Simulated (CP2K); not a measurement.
# Near-edge X-ray absorption of 4-acetylpyridine by TDDFT, part 3 of 3

Where do the core excitations of 4-acetylpyridine lie (C K edge), and which settings decide that?

CP2K 2026.2; core excitations of 4-acetylpyridine by linear-response TDDFT with core-valence separation.

So far. Step 4 (GW2X correction, C K edge): Against PBEh(45%) in aug-cc-pVDZ, the leading lines move by +6.40 eV (C1, to 290.81), +6.36 eV (C2, to 288.08), +5.57 eV (C4, to 286.51), +5.84 eV (C5, to 286.62) and +5.83 eV (C6, to 287.46). Step 6 (Full TDDFT, C K edge): Against PBEh(45%) in aug-cc-pVDZ, the leading lines move by 0.00 eV (C1, to 284.41), 0.00 eV (C2, to 281.72), 0.00 eV (C4, to 280.94), -0.01 eV (C5, to 280.77) and 0.00 eV (C6, to 281.63).

### Step 7. Another input, C K edge

Level of this step: core excitations by linear-response TDDFT with core-valence separation, all-electron GAPW, PBEh(45%) (CP2K).

In this try the input is made faulty on purpose, to show what that does.

Contents of run.inp:

```
&GLOBAL
  PROJECT mol
  RUN_TYPE ENERGY
  PRINT_LEVEL LOW
  PREFERRED_DIAG_LIBRARY SCALAPACK
&END GLOBAL
&FORCE_EVAL
  &DFT
    BASIS_SET_FILE_NAME EMSL_BASIS_SETS
    POTENTIAL_FILE_NAME POTENTIAL
    AUTO_BASIS RI_XAS MEDIUM
    CHARGE 0
    &MGRID
      CUTOFF 300
      REL_CUTOFF 50
      NGRIDS 5
    &END MGRID
    &QS
      METHOD GAPW
    &END QS
    &POISSON
      PERIODIC NONE
      PSOLVER WAVELET
    &END POISSON
    &SCF
      SCF_GUESS ATOMIC
      EPS_SCF 1.0E-07
      MAX_SCF 3
    &END SCF
    &XC
      &XC_FUNCTIONAL
        &HYB_GGA_XC_PBEH
          _BETA 0.45
        &END HYB_GGA_XC_PBEH
      &END XC_FUNCTIONAL
      &HF
        FRACTION 0.45
        &MEMORY
          MAX_MEMORY 4800
        &END MEMORY
      &END HF
    &END XC
    &XAS_TDP
      &DONOR_STATES
        DEFINE_EXCITED BY_INDEX
        ATOM_LIST 1 2 4 5 6
        STATE_TYPES 1s 1s 1s 1s 1s
        N_SEARCH 9
        LOCALIZE
      &END DONOR_STATES
      TAMM_DANCOFF T
      N_EXCITED 30
      GRID C 150 200
      &KERNEL
        RI_REGION 3
        &XC_FUNCTIONAL
          &HYB_GGA_XC_PBEH
            _BETA 0.45
          &END HYB_GGA_XC_PBEH
        &END XC_FUNCTIONAL
        &EXACT_EXCHANGE
          FRACTION 0.45
        &END EXACT_EXCHANGE
      &END KERNEL
    &END XAS_TDP
    &LOCALIZE
    &END LOCALIZE
  &END DFT
  &SUBSYS
    &CELL
      ABC 15 15 15
      PERIODIC NONE
    &END CELL
    &TOPOLOGY
      &CENTER_COORDINATES
      &END CENTER_COORDINATES
    &END TOPOLOGY
    &COORD
      C    -2.362884    0.668861   -0.580702
      C    -1.544379   -0.464413   -0.002506
      O    -2.073199   -1.509327    0.372590
      C    -0.053725   -0.288246    0.107097
      C     0.721953   -1.328517    0.636960
      C     2.100336   -1.151812    0.747515
      N     2.744808   -0.028820    0.373732
      C     1.993599    0.959289   -0.138998
      C     0.606845    0.881011   -0.292719
      H    -3.417725    0.380154   -0.594159
      H    -2.033157    0.908415   -1.602231
      H    -2.240142    1.583250    0.018339
      H     0.235429   -2.250463    0.952945
      H     2.727193   -1.946811    1.158602
      H     2.530579    1.862024   -0.440517
      H     0.064467    1.725404   -0.715947
    &END COORD
    &KIND C
      BASIS_SET aug-cc-pVDZ
      POTENTIAL ALL
    &END KIND
    &KIND O
      BASIS_SET aug-cc-pVDZ
      POTENTIAL ALL
    &END KIND
    &KIND N
      BASIS_SET aug-cc-pVDZ
      POTENTIAL ALL
    &END KIND
    &KIND H
      BASIS_SET aug-cc-pVDZ
      POTENTIAL ALL
    &END KIND
  &END SUBSYS
&END FORCE_EVAL
```

The run is started by

```
$ OMP_NUM_THREADS=2 cp2k.psmp -i run.inp -o run.out
```

Numbers of over 12 decimals in the logs are rounded to 6 here.

The program printed:

```text
[banner, memory and clock lines left out]
 [... set-up lines ...]
 [... banner ...]
 TOTAL NUMBERS AND MAXIMUM NUMBERS
  Total number of            - Atomic kinds:                                   4
                             - Atoms:                                         16
                             - Shell sets:                                   107
                             - Shells:                                       116
                             - Primitive Cartesian functions:                202
                             - Cartesian basis functions:                    288
                             - Spherical basis functions:                    270
  Maximum angular momentum of the orbital basis functions:                     2
 SCF PARAMETERS         Density guess:                                    ATOMIC
                        max_scf:                                               3
                        max_scf_history:                                       0
                        max_diis:                                              4
                        eps_scf:                                        1.00E-07
                        eps_scf_history:                                0.00E+00
                        eps_diis:                                       1.00E-01
                        eps_eigval:                                     1.00E-05
                        level_shift [a.u.]:                             0.000000
                        Mixing method:                           DIRECT_P_MIXING
                        No outer SCF
 Extrapolation method: initial_guess
 Number of electrons:                                                         64
 Number of occupied orbitals:                                                 32
 Number of molecular orbitals:                                                32
 Number of orbital functions:                                                270
 Number of independent orbital functions:                                    270
 SCF WAVEFUNCTION OPTIMIZATION
  Step     Update method      Time    Convergence         Total energy    Change
     1 P_Mix/Diag. 0.40E+00   48.3     4.01081994      -403.2307975648 -4.03E+02
     2 P_Mix/Diag. 0.40E+00    7.4     1.59494585      -401.8227201937  1.41E+00
     3 P_Mix/Diag. 0.40E+00    7.4     0.80463335      -401.1850927860  6.38E-01
  Leaving inner SCF loop after reaching     3 steps.
  Electronic density on regular grids:        -47.3256495829       16.6743504171
  Core density on regular grids:               64.0000000000       -0.0000000000
  Hard and soft densities (Lebedev):         -393.0050556267     -376.3307047570
  Total Rho_soft + Rho1_hard - Rho1_soft      -64.0000004526
  Total charge density (r-space):              -0.0000004526
  Total Rho_soft + Rho0_soft (g-space):        -0.0000005525
  Overlap energy of the core charge distribution:               1.21944e-05
  Self energy of the core charge distribution:               -334.372241
  Core Hamiltonian energy:                                    -63.651698
  Hartree energy:                                             125.703805
  Exchange-correlation energy:                                -12.511477
  Hartree-Fock Exchange energy:                               -23.934528
  GAPW| Exc from hard and soft atomic rho1:                   -18.830572
  GAPW| local Eh = 1 center integrals:                        -73.588394
  Total energy:                                              -401.185093
 *******************************************************************************
 *   ___                                                                       *
 *  /   \                                                                      *
 * [ABORT]                                                                     *
 *  \___/     SCF run NOT converged. To continue the calculation regardless,   *
 *    |             please set the keyword IGNORE_CONVERGENCE_FAILURE.         *
 *  O/|                                                                        *
 * /| |                                                                        *
 * / \                                                            qs_scf.F:702 *
 *******************************************************************************
```

Elapsed: 67 s, on 2 threads of Arm Neoverse V1, shared host; peak memory 3.9 GiB.

The run stopped without converging, so none of its numbers is a property of the system.

The fault put into the input: the SCF is cut at three steps.

### Step 8. The C K edge level by level

```tsv
level	exact exchange (%)	C1 (eV)	C2 (eV)	C4 (eV)	C5 (eV)	C6 (eV)
PBEh(45%)	45	284.41*	281.72	280.94	280.78	281.63
PBEh(45%) + GW2X	45	290.81*	288.08	286.51	286.62	287.46
```

Leading lines; a star marks one with a weaker line over the strength cut below it.

### Step 9. Results

```yaml
c_1s_ionisation_energy_pbeh_45_gw2x: C1 292.78, C2 295.38, C4 292.68, C5 292.48 and C6 293.14 eV
c_k_edge_leading_lines_pbeh_45_gw2x: C1 290.81 eV, C2 288.08 eV, C4 286.51 eV, C5 286.62 eV and C6 287.46 eV
```

At PBEh(45%) + GW2X the leading lines run from C4 (bonded to 3 C) to C1 (bonded to C and 3 H) over 4.30 eV. Lines are vertical, at one geometry, with no vibrational structure. GW2X ionisation energies and lines can be off by 1 to 2 eV either way, and a good line position may hide errors that cancel. Atoms with the same bonds but other surroundings in this conformer are left out. These values hold no scalar relativity, about 0.1 eV for C 1s. Rydberg lines, and the discretised continuum above threshold, depend on the basis and the box.

[Banner, clock and machine lines of the logs are left out without a mark of their own.]

[Logs are printed without paths, hosts, clocks, repeated set-up lines and the standing remarks that a program may print on its own settings, such as how far it seeks lower states.]

[Hosts, paths, dates, database ids (printed as entryN), source tags and the programs' standing remarks are cut or masked in the printed files.]
